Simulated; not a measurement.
# TaSe2 (1T sheet): Hubbard U and Hund's J by constrained RPA, part 2 of 2

Aim: U, U′ and J for the Ta t2g shell of TaSe2 (1T sheet).

Non-magnetic PBE, then constrained RPA, plane waves, PAW.

So far. Step 3 (Constrained RPA: Ta t2g, bands v1 to c2, 6×6×1 mesh …): On the Ta t2g shell, screening brings the on-site interaction from 8.8 eV down to U = 1.60 eV.

## (4) Constrained RPA: Ta t2g + anion p, bands v7 to c2, 6×6×1 mesh, medium accuracy

Level of this step: constrained RPA on PBE, plane waves, PAW.

The input, input.yaml:

```yaml
crystal:
  lattice:
    - [0.0, 2.49599539, 2.49599539]
    - [2.49599539, -2.49599539, 0.0]
    - [17.28985399, 17.28985399, -17.28985399]
  atoms:
    - { symbol: Ta, position: [0.0, 0.0, 0.3184544851] }
    - { symbol: Se, position: [0.3333333333, 0.6666666667, 0.3729019953] }
    - { symbol: Se, position: [0.6666666667, 0.3333333333, 0.2640069748] }
  periodic: [true, true, false]
kpoints:
  mp_grid: { grid: [12, 12, 1] }
hamiltonian:
  xc: pbe
scf:
  occupations: { method: gaussian, width: 0.08 }
  n_extra_bands: 19
  max_iter: 150
  lower_state_search: "off"
output:
  crpa:
    kmesh: [6, 6, 1]
    target_bands: [v7, c2]
    projections:
      - { species: Ta, l: d, shell: 5, orbitals: [dxz, dyz, dxy] }
      - { species: Se, l: p, shell: 4 }
  local_orbitals:
    kmesh: [12, 12, 1]
    orbitals:
      - { species: Ta, l: d, shell: 5, orbitals: [dxz, dyz, dxy] }
      - { species: Se, l: p, shell: 4 }
    window: { bands: [v7, c2] }
    seedname: lo
```

Started as:

```sh
dft run input.yaml --threads 4 --pin off --max-ram 14745MiB --backend cpu --events-out ev --progress --plain --runs-dir out
```

Numbers of over 12 decimals in the logs are rounded to 6 here.

The program printed:

```text
[...]
Crystal: 3 atoms, lattice volume = 323.147 Å³
Basis set: ecut = 420 eV, 6299 PW (Γ)
Bands: 42, of which v1, the nominal top of the filled ones, is band 23 counted from 1 (22 counted from 0)
Symmetry: 12 space group operations
[...]
k-points: 19 of 144
[...]
SCF iter   1: F=—  HF=-20872.794254 eV  |F-HF|=—  |Δ(HF+E_count)|=         —  Δρ=9.31e-4  dr2=3.45e-3  ethr=1.77e-3  ⟨swp⟩=10.9  Hψ=5302  notcnv=0  defer=140
[...]
SCF iter   6: F=-20872.790951 eV  HF=-20872.790951 eV  |F-HF|=1.47e-9  |Δ(HF+E_count)|=   6.93e-8  Δρ=1.88e-6  dr2=2.07e-8  ethr=2.22e-10  ⟨swp⟩=20.2  Hψ=6265  notcnv=0
SCF 1 converged in 6 iterations: F = -20872.790951 eV  dr2 = 2.07e-8
[...]
cRPA screening: q 1/36
cRPA screening: q 2/36
cRPA screening: q 6/36 (q-point 3)
cRPA screening: q 10/36 (q-point 4)
cRPA screening: q 12/36 (q-point 8)
cRPA screening: q 14/36 (q-point 9)
cRPA screening: q 18/36 (q-point 10)
cRPA screening: q 22/36 (q-point 11)
cRPA screening: q 26/36 (q-point 12)
cRPA screening: q 28/36 (q-point 15)
cRPA screening: q 30/36 (q-point 16)
cRPA screening: q 34/36 (q-point 17)
cRPA screening: q 36/36 (q-point 22)
SCF converged after 6 iterations
Free energy (F): -20872.790951 eV
[...]
Internal energy: -20872.786246 eV  (E = F + TS)
E sigma→0 (E₀):  -20872.788599 eV
Entropy (-TS):   -0.004704 eV (-1.568 meV/atom)
Fermi energy:    -4.645214 eV
[...]
--- Band table (eV; the first three rows and the last of 19) ---
  k-point 0: bands = [... 19 lower, -7.0325, -4.9249, -4.9249, -4.5643, -4.5643, -4.4303, -0.9351, -0.7714, ... 15 higher]
  k-point 1: bands = [... 19 lower, -6.7538, -5.8668, -5.4336, -4.5646, -4.0534, -3.9861, -1.2609, -0.8244, ... 15 higher]
  k-point 2: bands = [... 19 lower, -7.2042, -6.4759, -5.9683, -4.7931, -3.5698, -3.5196, -1.7498, -0.8783, ... 15 higher]
  k-point 18: bands = [... 19 lower, -7.9904, -7.9904, -7.9484, -3.4994, -3.2108, -3.2108, -0.7900, -0.7900, ... 15 higher]
  the weakly bound empty levels are not read free of the cell's end (no_gap_told)
[...]
χ-basis size per q: N_G = 1150..1178
[...]
Each shell's averages of U are screened by what lies outside the whole window alone: parameters of one model of all the shells.
    Site 0, 5D, 3 of 5 d orbitals (Wannier functions 1, 2, 3; wannier90's mr 2, 3, 5):
      screened: U = 4.3499 eV, U' = 3.6186 eV, J = 0.3425 eV
      screened, to within: U = 1.1e-2 eV, U' = 1.1e-2 eV, J = 6.4e-4 eV
      bare: V = 11.4827 eV, V' = 10.5007 eV, J = 0.4594 eV
    Site 1, 4P, 3 of 3 p orbitals (Wannier functions 4, 5, 6; wannier90's mr 1, 2, 3):
      screened: U = 4.6058 eV, U' = 3.7012 eV, J = 0.3338 eV
      screened, to within: U = 1.2e-2 eV, U' = 1.2e-2 eV, J = 1.1e-3 eV
      bare: V = 10.7184 eV, V' = 9.2224 eV, J = 0.5325 eV
    Site 2, 4P, 3 of 3 p orbitals (Wannier functions 7, 8, 9; wannier90's mr 1, 2, 3):
      screened: U = 4.6058 eV, U' = 3.7012 eV, J = 0.3338 eV
      screened, to within: U = 1.2e-2 eV, U' = 1.2e-2 eV, J = 1.1e-3 eV
      bare: V = 10.7184 eV, V' = 9.2224 eV, J = 0.5325 eV
[...]
```

Wall time 9.4 min (4 threads of Arm Neoverse V1, shared host); peak memory 2.1 GiB; 36 min of CPU time.

This step gave:

- U: 4.350 eV
- U prime (inter-orbital): 3.619 eV
- J: 0.3425 eV
- bare V: 11.48 eV
- bare J: 0.4594 eV
- stated bound on U: 0.01090 eV
- U over bare V: 0.3788
- electrons in the window: 13
- head of the constrained inverse dielectric matrix: 0.6916
- least eigenvalue of the projection's overlap: 0.4369
- target functions: 9
- bands in the sums: 50
- r.m.s. miss of the model bands: 0.001790 eV
- width of the target bands: 8.765 eV
- weight of the projected orbitals in the window: 0.9408

On the Ta t2g shell, screening brings the on-site interaction from 11.5 eV down to U = 4.35 eV.

Kanamori averages over each shell's functions. Crpa shells, by row:

```csv
site,element,shell,orbitals,U (eV),U' (eV),J (eV),bare V (eV),bare V' (eV),bare J (eV),bound on U (eV)
1,Ta,5D,3,4.35,3.619,0.3425,11.48,10.5,0.4594,0.0109
2,Se,4P,3,4.606,3.701,0.3338,10.72,9.222,0.5325,0.01174
3,Se,4P,3,4.606,3.701,0.3338,10.72,9.222,0.5325,0.01174
```

Projected local orbitals of the target window. The electronic bands at the labelled points (eV, zero at the Fermi level; # counts the bands kept):

```csv
point,#3,#4,#5,#6,#7,#8,#9
Γ,-3.27,-2.39,-0.28,-0.28,0.08,0.08,0.21
halfway,-3.76,-3.11,-1.94,-1.64,-0.51,1.43,1.47
M,-3.96,-3.38,-2.65,-1.64,-1.03,1.97,2.44
halfway,-3.83,-3.54,-3.25,-2.73,0.12,1.85,2.05
K,-4.84,-3.35,-3.35,-3.30,1.15,1.43,1.43
halfway,-4.08,-3.00,-2.82,-1.86,0.23,0.79,1.98
Γ,-3.27,-2.39,-0.28,-0.28,0.08,0.08,0.21
```

The same for Kohn-Sham, solved directly:

```csv
point,#3,#4,#5,#6,#7,#8,#9
Γ,-3.27,-2.39,-0.28,-0.28,0.08,0.08,0.21
M,-3.96,-3.38,-2.65,-1.64,-1.03,1.97,2.44
K,-4.84,-3.35,-3.35,-3.30,1.15,1.43,1.43
Γ,-3.27,-2.39,-0.28,-0.28,0.08,0.08,0.21
```

The first set of electronic bands as a text plot (rows in eV):

```
    2.3 |               ***********          *******
    1.9 |             ****************     **       **
    1.5 |         ****                *****           ***
    1.2 |     ****                      *******          **
    0.8 |   **                        **     ****************
    0.4 | **                        **            **         ***
    0.1 |*******                   *                *************
   -0.3 |*      **              ***                             *
   -0.7 | **      ****         *                             ***
   -1.0 |   **        *********                            **
   -1.4 |   ******                                       **
   -1.8 |     *****************                     *****  **
   -2.1 | ******  ****         *                  **     *******
   -2.5 |*            ************             ***    *****     *
   -2.9 |                         ****       **     *****
   -3.2 |**********************    *  *******     **     ********
   -3.6 | ****    **           **********  *******    ***    ***
   -3.9 |     **      ***************        *********     **
   -4.3 |       **  **               ***              *****
   -4.7 |         ************************************
   -5.0 |         ****                   **       *******
   -5.4 |     ****    **              ***  *******       **
   -5.8 |*****          **          **                     ******
   -6.1 |                 **********
         Γ                   M           K                      Γ
```

Onsite levels, by row:

```csv
orbital,level less Fermi level (eV)
Ta1 dxz,-0.1306
Ta1 dyz,-0.1306
Ta1 dxy,-0.1306
Se2 pz,-3.052
Se2 px,-3.052
Se2 py,-3.052
Se3 pz,-3.052
Se3 px,-3.052
Se3 py,-3.052
```

Largest distinct elements between sites. Hoppings, by row:

```csv
from,to,cell,distance (Å),t (eV)
Ta1 dxz,Se3 pz,-1 -1 0,2.61,1.03
Se3 py,Se2 py,1 -1 0,5.22,0.8221
Ta1 dxy,Ta1 dxy,0 1 0,3.53,-0.7245
Se3 py,Se3 py,1 0 0,3.53,0.2678
Se3 px,Se3 pz,1 1 0,3.53,0.2674
Se2 py,Se3 py,-1 0 0,3.846,0.2307
Se2 pz,Se2 py,-1 0 0,3.53,0.2178
Ta1 dxz,Ta1 dyz,0 -1 0,3.53,-0.2173
Ta1 dyz,Ta1 dyz,0 1 0,3.53,0.19
Se3 px,Se2 px,-1 -1 0,5.22,-0.1111
Ta1 dxy,Ta1 dxy,0 -2 0,7.06,0.1046
Se3 py,Ta1 dxz,0 -1 0,4.39,-0.0935
```

## (5) The windows together

Times are wall times on 4 threads of Arm Neoverse V1, shared host, good to a factor of about two.

```csv
target,bands,functions,width (eV),bare V (eV),U (eV),U′ (eV),J (eV),U/V,time
Ta t2g,v1–c2,3,3.48,8.78,1.60,1.15,0.21,0.18,2.7 min
Ta t2g + anion p,v7–c2,9,8.76,11.48,4.35,3.62,0.34,0.38,9.4 min
```

## (6) Outcome

* Ta t2g: U 1.60 eV, U′ 1.15 eV, J 0.21 eV, bare V 8.8 eV
* Ta t2g + anion p: U 4.35 eV, U′ 3.62 eV, J 0.34 eV, bare V 11.5 eV
* method: constrained RPA on non-magnetic PBE, 6×6×1 mesh, static; search for lower states off

**Reading.** For Ta t2g, screening cuts the on-site interaction from 8.78 eV to 1.60 eV. U − 2J differs from U′ by +0.04 eV, so the Kanamori relation holds well. U is 0.46 times the width of the target bands. With the window Ta t2g + anion p U becomes 4.35 eV and the bare V 11.48 eV, so U/V goes from 0.18 to 0.38. The parent state is non-magnetic and the interaction static (zero frequency); U depends on the window and the orbitals, so it belongs to this model alone. The bands cross the Fermi level under this constraint, which need not be the crystal's state: magnetic order, correlation or a lattice distortion may open a gap. Spin-orbit coupling, which is strong for atoms this heavy, is left out. A window that holds the anion p bands defines a model with explicit ligands; its U belongs to that model and is not the U of DFT+U.

[Paths, hosts, dates, memory and timing lines, banners, echoed tables and standing remarks are left out of the program output.]

[Logs are printed without paths, hosts, clocks, repeated set-up lines and the standing remarks that a program may print on its own settings, such as how far it seeks lower states.]

[Runs of the session that timed out or met a known fault of the program may be left out.]

[Hosts, paths, dates, database ids (printed as entryN), source tags and the programs' standing remarks are cut or masked in the printed files.]
